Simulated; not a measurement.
# RbH (model cell, started as zinc blende): vibrational entropy S against temperature, fitted and tested on a withheld row

System: RbH (model cell, started as zinc blende), 1 Rb and 1 H in the cell, space group F-43m. Cell as run: a = 4.663, b = 4.663, c = 4.663 Å, angles 60.0, 60.0, 60.0°, 2 atoms. From the study “Lattice dynamics of RbH (model cell, started as zinc blende)”.

Method: DFT PBE, scalar-relativistic, plane waves, PAW; PAW set soft_1. Settings shared by all rows: cutoff 420 eV, 8×8×8 k-mesh, 4×4×4 q-mesh, fixed occupations, PAW set soft 1. The program's warnings: phonon interpolation lacks quadrupole term. Without the field, the optical modes at Γ form one degenerate level at 478 cm⁻¹. With the macroscopic field of the longitudinal modes the top of the zone-centre spectrum lies at 704 cm⁻¹, against 478 cm⁻¹ without it. The starting cell was built on a prototype and not taken from a measurement, so the phase need not exist. These are harmonic frequencies at zero temperature: anharmonic shifts, linewidths and thermal expansion are left out.

Harmonic thermodynamic functions per atom, from the density of states. Interpolated from a 4×4×4 q mesh.

The table, with one value held back:

| temperature (K) | vibrational entropy S (J/mol-atom/K) |
| --- | --- |
| 0 | 0.00 |
| 50 | 9.68 |
| 100 | 17.51 |
| 200 | 27.17 |
| 300 | 34.46 |
| 400 | 40.38 |
| 500 | ? |
| 600 | 49.49 |
| 700 | 53.10 |
| 800 | 56.28 |
| 900 | 59.12 |
| 1000 | 61.67 |

Q: Fit the rows given and predict the vibrational entropy S at temperature = 500 K.

**Law.** At high temperature the harmonic entropy is S = 3R [ln(T/θ₀) + 1] + b/T², with kθ₀ the geometric mean of ħω, so S − 3R ln T is a straight line in 1/T² (3R = 24.943 J/(mol K), T in K). Only rows from 300 K up are used. In symbols, S − 3R ln T = c0 + c1 (10⁴/T²), with vibrational entropy S in J/mol-atom/K.

**Fit.** Least squares on 7 rows: the means are 0.0371096 for 10⁴/T² and -109.843 for S − 3R ln T; the sums about the means are Sxx = 0.00829651 and Sxy = 0.232105. So c1 = Sxy/Sxx = 27.9763 and c0 = -109.843 − c1 × 0.0371096 = -110.881.

| temperature (K) | 10⁴/T² | S − 3R ln T | computed | fit | computed − fit |
| --- | --- | --- | --- | --- | --- |
| 300 | 0.11111 | -107.8117 | 34.46 | 34.499 | -0.039 |
| 400 | 0.0625 | -109.0675 | 40.38 | 40.315 | 0.065 |
| 600 | 0.027778 | -110.0712 | 49.49 | 49.457 | 0.033 |
| 700 | 0.020408 | -110.3062 | 53.10 | 53.096 | 0.004 |
| 800 | 0.015625 | -110.4569 | 56.28 | 56.293 | -0.013 |
| 900 | 0.012346 | -110.5549 | 59.12 | 59.139 | -0.019 |
| 1000 | 0.01 | -110.6329 | 61.67 | 61.702 | -0.032 |

The intercept is 3R (1 − ln θ₀), so θ₀ = exp(1 − c0/3R) = 232 K, or 161 cm⁻¹.

**Prediction.** At temperature = 500 K, 10⁴/T² = 0.04, the fit gives S − 3R ln T = -109.7619, so the law predicts 45.252 J/mol-atom/K. The computed value is 45.31 J/mol-atom/K, 0.058 above the prediction (0.1 % of it). The row lies between fitted rows, so this is an interpolation.

Measured cost: 39 s on 4 threads of Intel Xeon Platinum 8488C (Sapphire Rapids), shared host (DFPT phonons, PBE, RbH, 2 atoms, k-mesh 8×8×8, cutoff 420 eV, q-mesh 4×4×4).

[Hosts, paths, dates, database ids (printed as entryN), source tags and the programs' standing remarks are cut or masked in the printed files.]
